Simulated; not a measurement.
# 3-layer puckered GeSe (AA) in a perpendicular field

What dipole does a perpendicular field induce in the 3-layer puckered GeSe (AA), and does the gap follow? A positive field points along +c.

Program: an electronic-structure code. Level of theory: plane-wave DFT, PBE-D3(BJ), built-in PAW. Results are calculated unless marked as measured.

### Step 1. Starting point

The cell holds 12 atoms: 6 Ge and 6 Se. Cell: a = 4.260 Å, b = 3.980 Å, c = 58.588 Å, α = 90.0°, β = 90.0°, γ = 90.0°. Regions: layer 1: puckered GeSe, 4 atoms (2 Ge and 2 Se); layer 2: puckered GeSe, 4 atoms (2 Ge and 2 Se); layer 3: puckered GeSe, 4 atoms (2 Ge and 2 Se). Vacuum lies along c.

Coordinates:

```cif
data_structure
_symmetry_space_group_name_H-M 'P 1'
_symmetry_Int_Tables_number 1
_cell_length_a 4.2600
_cell_length_b 3.9800
_cell_length_c 58.5880
_cell_angle_alpha 90.000
_cell_angle_beta 90.000
_cell_angle_gamma 90.000
_cell_volume 993.35
loop_
_atom_site_label
_atom_site_type_symbol
_atom_site_fract_x
_atom_site_fract_y
_atom_site_fract_z
_atom_site_occupancy
Ge1 Ge 0.06000 0.00000 0.38233 1
Se2 Se 0.44000 0.50000 0.38404 1
Se3 Se 0.94000 0.00000 0.42493 1
Ge4 Ge 0.56000 0.50000 0.42664 1
Ge5 Ge 0.06000 0.00000 0.47785 1
Se6 Se 0.44000 0.50000 0.47955 1
Se7 Se 0.94000 0.00000 0.52045 1
Ge8 Ge 0.56000 0.50000 0.52215 1
Ge9 Ge 0.06000 0.00000 0.57336 1
Se10 Se 0.44000 0.50000 0.57507 1
Se11 Se 0.94000 0.00000 0.61596 1
Ge12 Ge 0.56000 0.50000 0.61767 1
```

### Step 2. Relaxing the slab

The starting cell is a guess, so the in-plane lattice and the atoms are relaxed first, with the slab cut off from its images along the normal.

File input.yaml:

```yaml
crystal:
  lattice:
    - [4.26, 0.0, 0.0]
    - [0.0, 3.98, 0.0]
    - [0.0, 0.0, 58.5880000009]
  atoms:
    - { symbol: Ge, position: [0.06, 0.0, 0.3823308527] }
    - { symbol: Se, position: [0.44, 0.5, 0.3840376869] }
    - { symbol: Se, position: [0.94, 0.0, 0.4249334335] }
    - { symbol: Ge, position: [0.56, 0.5, 0.4266402676] }
    - { symbol: Ge, position: [0.06, 0.0, 0.4778452926] }
    - { symbol: Se, position: [0.44, 0.5, 0.4795521267] }
    - { symbol: Se, position: [0.94, 0.0, 0.5204478733] }
    - { symbol: Ge, position: [0.56, 0.5, 0.5221547074] }
    - { symbol: Ge, position: [0.06, 0.0, 0.5733597324] }
    - { symbol: Se, position: [0.44, 0.5, 0.5750665665] }
    - { symbol: Se, position: [0.94, 0.0, 0.6159623131] }
    - { symbol: Ge, position: [0.56, 0.5, 0.6176691473] }
  periodic: [true, true, false]
kpoints:
  mp_grid: { grid: [8, 8, 1] }
hamiltonian:
  xc: pbe
  dispersion: d3bj
scf:
  occupations: { method: fermi_dirac, width: 0.05 }
  convergence: { dr2_threshold: 1.0e-09 }
relax:
  f_tol: 0.004
  max_steps: 90
  cell: {}
output:
  write_potential: true
  write_density: true
  volumetric_format: npy
```

Started as:

```bash
> dft run input.yaml --threads 4 --pin off --max-ram 16384MiB --backend cpu --events-out ev --progress --plain --runs-dir out
```

Numbers of over 12 decimals in the logs are rounded to 6 here.

Log:

```text
Warning: relax.cell: scf.convergence.dr2_threshold = 1e-9 eV is looser than the 2.12063236957e-10 eV advised for a relaxation that steers and ends on the stress (1e-10 eV for each atom of the cell: 12, times the square of relax.cell.stress_2d_tol = 0.05 N/m over 23.8 Å (the atoms' height at the walk's start and 5 Å past either face), 2.102e-2 GPa, over a crystal's default 0.05). What an SCF threshold leaves in a stress goes as its square root, and in the free energy as the threshold itself, and one threshold admits the most on a small cell: [figures from the program's tests cut] Set scf.convergence.dr2_threshold to 2.12063236957e-10 eV or tighter. [rest of the remark cut]
Engine: dft, aarch64-unknown-linux-gnu
Pseudopotentials: kind: paw
Pseudopotential: Ge, paw, valence charge 14, recommended cutoff 420 eV (normal), Ge.paw
Pseudopotential: Se, paw, valence charge 16, recommended cutoff 420 eV (normal), Se.paw
Functional definition: PBE
  parameter kappa = 0.804
  parameter beta = 0.066725
  exchange = pbe_x(kappa = kappa, mu = beta*pi^2/3)
  correlation = pbe_c(beta = beta)
Crystal: 12 atoms, lattice volume = 993.348 Å³
Basis set: ecut = 420 eV, 19429 PW (Γ), exchange–correlation on 60×54×800 points (8 copies of the dense FFT grid, shifted against one another)
Bands: 108, of which v1, the nominal top of the filled ones, is band 90 counted from 1 (89 counted from 0)
Symmetry: 4 space group operations
Space group: Pmn21 (ITA 31), of the structure as read, at distance tolerance 1.0e-4 Å
k-points: 25 of 64 (time reversal used)
Non-local potential: Ge, projectors of the file, l = 0: 2, l = 1: 2, l = 2: 3, l = 3: 1
Non-local potential: Se, projectors of the file, l = 0: 2, l = 1: 2, l = 2: 3, l = 3: 1
PAW form: soft (Blöchl's): semilocal exchange-correlation on the pseudo side does not see the compensation charge
PAW one-centre angular grid: Ge, 590 points (default); XC on 64 Gauss nodes
PAW one-centre angular grid: Se, 590 points (default); XC on 64 Gauss nodes
Initial density: superposition of atomic densities (neutral atoms: chi_scale 0, normalization atom), corrected by the library's trained network
Initial wavefunctions: pseudopotential atomic-orbital guess
Functional: x = pbe(κ = 0.804, μ = 0.219515), c = pbe(β = 0.066725)
SCF iter   1: F=—  HF=-58590.267564 eV  |F-HF|=—  |Δ(HF+E_count)|=         —  Δρ=1.16e-3  dr2=7.92e-2  ethr=1.77e-3  ⟨swp⟩=9.5  Hψ=12312  notcnv=0  defer=33
preconditioner: auto → Resta (q_TF=auto, 2.052 Å⁻¹)  ε∞=2.0  [insulator: Δε(μ)=0.876 eV  Ē_g=9.202 eV  σ=0.050 eV  W_gap=1.00  n_scr=142 (ndim 8)  ℏωp=9.1 eV  f_vac=0.702  D(μ)=0.00/eV (n_scr^D=0)  ε∞_Penn≈2.0  vacuum switching on, ρ_ref=6.1e-3 e/Å³]
SCF iter   2: F=—  HF=-58590.265797 eV  |F-HF|=—  |Δ(HF+E_count)|=   1.77e-3  Δρ=1.08e-3  dr2=1.91e-1  ethr=4.40e-5  ⟨swp⟩=4.1  Hψ=6146  notcnv=0  defer=221
SCF iter   3: F=—  HF=-58590.248624 eV  |F-HF|=—  |Δ(HF+E_count)|=   1.72e-2  Δρ=4.51e-4  dr2=6.41e-3  ethr=4.40e-5  ⟨swp⟩=2.4  Hψ=3107  notcnv=0  defer=221
SCF iter   4: F=—  HF=-58590.248806 eV  |F-HF|=—  |Δ(HF+E_count)|=   1.82e-4  Δρ=1.44e-4  dr2=3.92e-4  ethr=3.56e-6  ⟨swp⟩=2.3  Hψ=3257  notcnv=0  defer=219
SCF iter   5: F=—  HF=-58590.248900 eV  |F-HF|=—  |Δ(HF+E_count)|=   9.42e-5  Δρ=5.12e-5  dr2=4.16e-5  ethr=2.18e-7  ⟨swp⟩=3.0  Hψ=3747  notcnv=0  defer=219
SCF iter   6: F=—  HF=-58590.248942 eV  |F-HF|=—  |Δ(HF+E_count)|=   4.21e-5  Δρ=1.99e-5  dr2=5.63e-6  ethr=2.31e-8  ⟨swp⟩=2.8  Hψ=4483  notcnv=0  defer=219
SCF iter   7: F=—  HF=-58590.248902 eV  |F-HF|=—  |Δ(HF+E_count)|=   4.04e-5  Δρ=6.15e-6  dr2=4.43e-7  ethr=3.13e-9  ⟨swp⟩=3.6  Hψ=5621  notcnv=0  defer=219
SCF iter   8: F=—  HF=-58590.248902 eV  |F-HF|=—  |Δ(HF+E_count)|=   7.50e-7  Δρ=2.07e-6  dr2=4.04e-8  ethr=2.46e-10  ⟨swp⟩=2.9  Hψ=4979  notcnv=0  defer=219
SCF iter   9: F=—  HF=-58590.248903 eV  |F-HF|=—  |Δ(HF+E_count)|=   1.18e-7  Δρ=7.38e-7  dr2=7.10e-9  ethr=2.24e-11  ⟨swp⟩=3.0  Hψ=5213  notcnv=0  defer=219
SCF iter  10: F=-58590.248903 eV  HF=-58590.248903 eV  |F-HF|=8.47e-9  |Δ(HF+E_count)|=   4.38e-9  Δρ=2.16e-7  dr2=4.36e-10  ethr=1.00e-12  ⟨swp⟩=8.4  Hψ=18711  notcnv=0
WARN: dispersion: an atom stands within reach of a switch of its C6 between two reference coordination numbers of its element: through that C6 alone, e_disp changes by 0.025 eV or more while the distances to its neighbours run over a stretch of 0.05 Å that contains this geometry (sites counted from 0 in the run's list of atoms or, in a supercell that it derives, in that cell's: here a list of 12) — site 3 (Ge): coordination number 3.380 (about 3.17 to 3.59 with every neighbour 0.05 Å farther or nearer), switch near 3.408 between the references 2.919 (weight 0.55) and 3.897 (weight 0.45), e_disp changing by some 0.03 eV; [rest of the remark cut]
SCF 1 converged in 10 iterations: F = -58590.248903 eV  dr2 = 4.36e-10
  greatest PAW one-centre occupation: 1.000 electrons in one spin orbital (limit 2), on the Se atom at site 6 (counted from 0), in its partial waves of l = 2
relax step   1: F+E_penalty+E_count = -58590.24890260 eV  Δ(F+E_penalty+E_count) = +0.000e0 eV  max|allowed force component| = 5.844e-1 eV/Å  Δτ_max = 0.0000 Å  P = +3.174 N/m  Ω = 993.348 Å³  fix = [c, alpha, beta]  reactions: c +0.000 N/m  (10 SCF iters, accepted)
Crystal: 12 atoms, lattice volume = 987.466 Å³
Basis set: ecut = 420 eV, 19317 PW (Γ), exchange–correlation on 60×54×800 points (8 copies of the dense FFT grid, shifted against one another)
Initial density: handed on by an earlier stage of this run
Initial wavefunctions: those handed on with the density
iter 1 solved again at ethr=7.35e-5 eV; its pass at ethr=3.10e-3 eV (dr2=1.32e-1 eV) is discarded
SCF iter   1: F=—  HF=-58590.615218 eV  |F-HF|=—  |Δ(HF+E_count)|=         —  Δρ=3.56e-3  dr2=1.28e-1  ethr=7.35e-5  ⟨swp⟩=4.1  Hψ=13592  notcnv=0  defer=2
preconditioner: auto → Resta (q_TF=auto, 2.054 Å⁻¹)  ε∞=2.0  [insulator: Δε(μ)=1.015 eV  Ē_g=9.047 eV  σ=0.050 eV  W_gap=1.00  n_scr=142 (ndim 8)  ℏωp=9.2 eV  f_vac=0.696  D(μ)=0.00/eV (n_scr^D=0)  ε∞_Penn≈2.0  vacuum switching on, ρ_ref=5.9e-3 e/Å³]
SCF iter   2: F=—  HF=-58590.596204 eV  |F-HF|=—  |Δ(HF+E_count)|=   1.90e-2  Δρ=1.71e-3  dr2=3.95e-2  ethr=7.11e-5  ⟨swp⟩=3.0  Hψ=4021  notcnv=0  defer=28
SCF iter   3: F=—  HF=-58590.602081 eV  |F-HF|=—  |Δ(HF+E_count)|=   5.88e-3  Δρ=1.16e-3  dr2=1.02e-1  ethr=2.20e-5  ⟨swp⟩=4.1  Hψ=4731  notcnv=0  defer=33  recentre
SCF iter   4: F=—  HF=-58590.594045 eV  |F-HF|=—  |Δ(HF+E_count)|=   8.04e-3  Δρ=3.45e-4  dr2=5.18e-3  ethr=2.20e-5  ⟨swp⟩=2.4  Hψ=3643  notcnv=0  defer=130
[...]
relax step   9: F+E_penalty+E_count = -58590.63737772 eV  Δ(F+E_penalty+E_count) = -5.900e-6 eV  max|allowed force component| = 4.931e-4 eV/Å  Δτ_max = 0.0010 Å  P = +0.000 N/m  Ω = 983.082 Å³  energy of the carried Pulay correction = +3.430e-4 eV  fix = [c, alpha, beta]  reactions: c -0.000 N/m  (6 SCF iters, accepted)
Initial wavefunctions: pseudopotential atomic-orbital guess (no wavefunctions were taken with the density)
iter 1 solved again at ethr=1.29e-7 eV; its pass at ethr=3.10e-3 eV (dr2=2.32e-4 eV) is discarded
SCF iter   1: F=—  HF=-58590.637006 eV  |F-HF|=—  |Δ(HF+E_count)|=         —  Δρ=3.32e-6  dr2=2.52e-8  ethr=1.29e-7  ⟨swp⟩=6.6  Hψ=24186  notcnv=0
eigensolver tolerance schedule: the retry pair's looser diagonalisation over-reported the residual by 9195.29 of it (diagonalisation noise at 0.62 of the residual, at the tolerance the schedule requests for it); recorded, not acted on — ethr = c·dr2/N_el stays at c = 1.0e-1
SCF iter   2: F=—  HF=-58590.637056 eV  |F-HF|=—  |Δ(HF+E_count)|=   5.00e-5  Δρ=2.25e-6  dr2=1.95e-8  ethr=1.40e-11  ⟨swp⟩=5.0  Hψ=8457  notcnv=0
SCF iter   3: F=—  HF=-58590.637056 eV  |F-HF|=—  |Δ(HF+E_count)|=   1.67e-8  Δρ=7.55e-7  dr2=1.36e-8  ethr=1.08e-11  ⟨swp⟩=2.1  Hψ=3436  notcnv=0
SCF iter   4: F=—  HF=-58590.637056 eV  |F-HF|=—  |Δ(HF+E_count)|=   3.59e-9  Δρ=5.09e-7  dr2=4.52e-8  ethr=7.58e-12  ⟨swp⟩=2.7  Hψ=3361  notcnv=0  recentre
SCF iter   5: F=—  HF=-58590.637056 eV  |F-HF|=—  |Δ(HF+E_count)|=   2.71e-9  Δρ=2.82e-7  dr2=2.11e-9  ethr=7.58e-12  ⟨swp⟩=2.4  Hψ=3307  notcnv=0
SCF iter   6: F=-58590.637056 eV  HF=-58590.637056 eV  |F-HF|=1.16e-10  |Δ(HF+E_count)|=  4.37e-11  Δρ=7.98e-8  dr2=8.48e-11  ethr=1.00e-12  ⟨swp⟩=11.2  Hψ=18086  notcnv=0
WARN: dispersion: an atom stands within reach of a switch of its C6 between two reference coordination numbers of its element: through that C6 alone, e_disp changes by 0.025 eV or more while the distances to its neighbours run over a stretch of 0.05 Å that contains this geometry (sites counted from 0 in the run's list of atoms or, in a supercell that it derives, in that cell's: here a list of 12) — site 3 (Ge): coordination number 3.339 (about 3.07 to 3.61 with every neighbour 0.05 Å farther or nearer), switch near 3.408 between the references 2.919 (weight 0.63) and 3.897 (weight 0.37), e_disp changing by some 0.03 eV; [rest of the remark cut]
SCF 10 converged in 6 iterations: F = -58590.637056 eV  dr2 = 8.48e-11
relax step  10: F+E_penalty+E_count = -58590.63705598 eV  Δ(F+E_penalty+E_count) = +3.217e-4 eV  max|allowed force component| = 4.810e-4 eV/Å  Δτ_max = 0.0000 Å  P = -0.000 N/m  Ω = 983.082 Å³  fix = [c, alpha, beta]  reactions: c -0.000 N/m  stress off target by 2.13e-3 N/m on what of the cell is left free  SCF on the basis re-selected at this cell (its energy is not comparable with the rows above)  (6 SCF iters)
basis re-selected at this cell: Δ(F+E_penalty+E_count) = +3.217e-4 eV, ΔP = -0.001 N/m vs the last step (what re-selecting the basis moved, of the pressure what is left beyond the Pulay correction that the steps carried, after the strain that the cell walked since its last selection, with what the two solves' SCF thresholds leave and, on support functions, any second-order correction that the steps lacked; it is no m [...]
dispersion: the relaxed geometry stands within reach of a switch of an atom's C6, across which e_disp changes (each atom's share, over what another start of this relaxation can change, by strains that relax.cell.fix and crystal.periodic leave, which move a neighbour at the mean distance by 0.05 Å at the most, and each atom moved with its periodic images by 0.025 Å at the most, and none along a coordinate that relax.constraints holds: site 3 (Ge), some 0.03 eV, crossed with nearer neighbours; site 4 (Ge), some 0.03 eV, crossed with nearer neighbours; site 7 (Ge), some 0.03 eV, crossed with nearer neighbours; [rest of the remark cut]
SCF converged after 6 iterations
Free energy (F): -58590.637056 eV
Harris-Foulkes:  -58590.637056 eV  (|F-HF|=1.16e-10)
Internal energy: -58590.637048 eV  (E = F + TS)
E sigma→0 (E₀):  -58590.637052 eV
Entropy (-TS):   -0.000008 eV (-0.001 meV/atom)
Fermi energy:    -4.137421 eV
--- Per-component energies (eV) ---
  E_band       = -5504.200649
  E_kinetic    = 1361.302910
  E_local      = -1596666.229874  (includes V_loc(G=0)·N_el)
  E_nonlocal   = -1091.138230
  E_hartree    = 796183.284030
  E_xc         = -1074.680026
  E_vxc        = -969.656484  (∫ρ·V_xc dr)
  E_paw        = -23554.940554  (= ΣΔE_a)
  E_vpaw       = -505.052616  (= ΣTr[D̂ρ^β])
  E_aug_tail   = -0.001830  (compensation charges beyond the density's cutoff)
  E_ewald      = 766255.415884
  E_disp       = -3.649359  (pairwise vdW)
  E_smearing   = -0.000008  (= −TS)
  E_closure    = 0.000000  (closes the sum)
  Σ components = -58590.637056   (vs F -58590.637056, Δ=0.00e0)
--- Forces (eV/Å), atoms counted from 1 ---
  atom   1  Ge     0.00013624    -0.00000000    -0.00012727
  atom   2  Se    -0.00048113     0.00000000    -0.00014810
  atom   3  Se     0.00047595     0.00000000     0.00004576
  atom   4  Ge    -0.00015180    -0.00000000     0.00003567
  atom   5  Ge    -0.00004234     0.00000000    -0.00010795
  atom   6  Se     0.00006246     0.00000000     0.00007693
  atom   7  Se     0.00006246     0.00000000    -0.00007693
  atom   8  Ge    -0.00004234     0.00000000     0.00010795
  atom   9  Ge    -0.00015180    -0.00000000    -0.00003567
  atom  10  Se     0.00047595     0.00000000    -0.00004576
  atom  11  Se    -0.00048113     0.00000000     0.00014810
  atom  12  Ge     0.00013624    -0.00000000     0.00012727
  max |Σ_I F_I| component: 1.25e-6 eV/Å
--- 2D stress c σ (N/m, compression-positive) ---
        0.001649      -0.000000      -0.000000
       -0.000000      -0.002134      -0.000000
       -0.000000      -0.000000      -0.000000
  P = ½ c Tr σ = -0.0002 N/m
--- Band table (eV; the first three rows and the last of 25) ---
  k-point 0: bands = [... 86 lower, -6.4397, -5.9205, -5.3524, -5.3087, -3.0752, -2.7359, -2.0380, -1.8639, ... 14 higher]
  k-point 1: bands = [... 86 lower, -6.0980, -5.9534, -5.3867, -5.2278, -3.1852, -2.7104, -1.7861, -1.5234, ... 14 higher]
  k-point 2: bands = [... 86 lower, -5.6995, -5.5947, -5.4418, -5.1102, -3.3935, -2.6847, -2.5488, -2.5360, ... 14 higher]
  k-point 24: bands = [... 86 lower, -6.5905, -6.5905, -5.7248, -5.7248, -2.2564, -2.2564, -1.4654, -1.4654, ... 14 higher]
  the weakly bound empty levels are not read free of the cell's end (no_gap_told)
--- Relaxed structure (9 steps of the walk, 8 accepted, 1 SCFs on fresh bases) ---
  F+E_penalty+E_count = -58590.63705598 eV   max|allowed force component| = 4.810e-4 eV/Å   (the final SCF, on the basis selected at the relaxed cell)
  cell:  # Å, volume = 983.0816 Å³
    - [4.255228, 0, 0]
    - [0, 3.943285, 0]
    - [0, 0, 58.5880000009]
  atoms:
    - { symbol: Ge, position: [0.046652, -1.838078864125659e-18, 0.380081] }
    - { symbol: Se, position: [0.454857, 0.500000, 0.378506] }
    - { symbol: Se, position: [0.959350, -9.789869291611327e-19, 0.423735] }
    - { symbol: Ge, position: [0.539943, 0.500000, 0.422565] }
    - { symbol: Ge, position: [0.044279, 1.3719738506664995e-19, 0.478013] }
    - { symbol: Se, position: [0.454920, 0.500000, 0.477014] }
    - { symbol: Se, position: [0.954920, 2.0742902291795182e-18, 0.522986] }
    - { symbol: Ge, position: [0.544279, 0.500000, 0.521987] }
    - { symbol: Ge, position: [0.039943, 3.3299431889911596e-18, 0.577435] }
    - { symbol: Se, position: [0.459350, 0.500000, 0.576265] }
    - { symbol: Se, position: [0.954857, 4.5203748394759024e-18, 0.621494] }
    - { symbol: Ge, position: [0.546652, 0.500000, 0.619919] }
```

Elapsed: 15 min, on 4 threads of Arm Neoverse V1, shared host; peak memory 3.6 GiB.

Relaxation path:

```
step  energy less that of the first step (eV)  largest force component (eV/Å)  volume (Å³)
   1                                   0.0000                          0.5844       993.35
   2                                  -0.3449                          0.1802       987.47
   3                                  -0.3780                          0.0564       989.53
   4                                  -0.3863                          0.0406       983.60
   5                                  -0.3875                          0.0259       983.86
   6                                  -0.3869                          0.0456       982.81
   7                                  -0.3884                          0.0041       983.29
   8                                  -0.3885                          0.0045       982.97
   9                                  -0.3885                          0.0005       983.08
 10*                                  -0.3882                          0.0005       983.08
```

Relaxation steps marked * repeat the geometry before them on a plane-wave basis chosen anew for their cell, so energy and pressure can jump there. Relaxation step 6 was tried and not accepted.

The run keeps the 4 symmetry operations that it works with, so distortions that break them were not tested.

```
cell as run  before  after  change
      a (Å)   4.260  4.255  -0.1 %
      b (Å)   3.980  3.943  -0.9 %
```

The atoms that moved most (Å, along periodic axes as changes of fractional coordinates times the final cell, across vacuum about the mean position):

```
atom      dx     dy      dz  length
 Se2   0.063  0.000  -0.324   0.330
Se11   0.063  0.000   0.324   0.330
 Ge4  -0.085  0.000  -0.239   0.254
 Ge9  -0.085  0.000   0.239   0.254
 Se7   0.063  0.000   0.149   0.162
 Se6   0.063  0.000  -0.149   0.162
Ge12  -0.057  0.000   0.132   0.144
 Ge1  -0.057  0.000  -0.132   0.144
```

The lattice constant a goes from 4.260 to 4.255 Å.

(Continued in part 2 of 3.)

[Logs are printed without paths, hosts, clocks, repeated set-up lines and the standing remarks that a program may print on its own settings, such as how far it seeks lower states.]

[Hosts, paths, dates, database ids (printed as entryN), source tags and the programs' standing remarks are cut or masked in the printed files.]

[Maps of the electrostatic potential energy from the program leave out the sawtooth potential of an applied field or a dipole correction, so their vacuum need not be flat; planar profiles and work functions include it.]
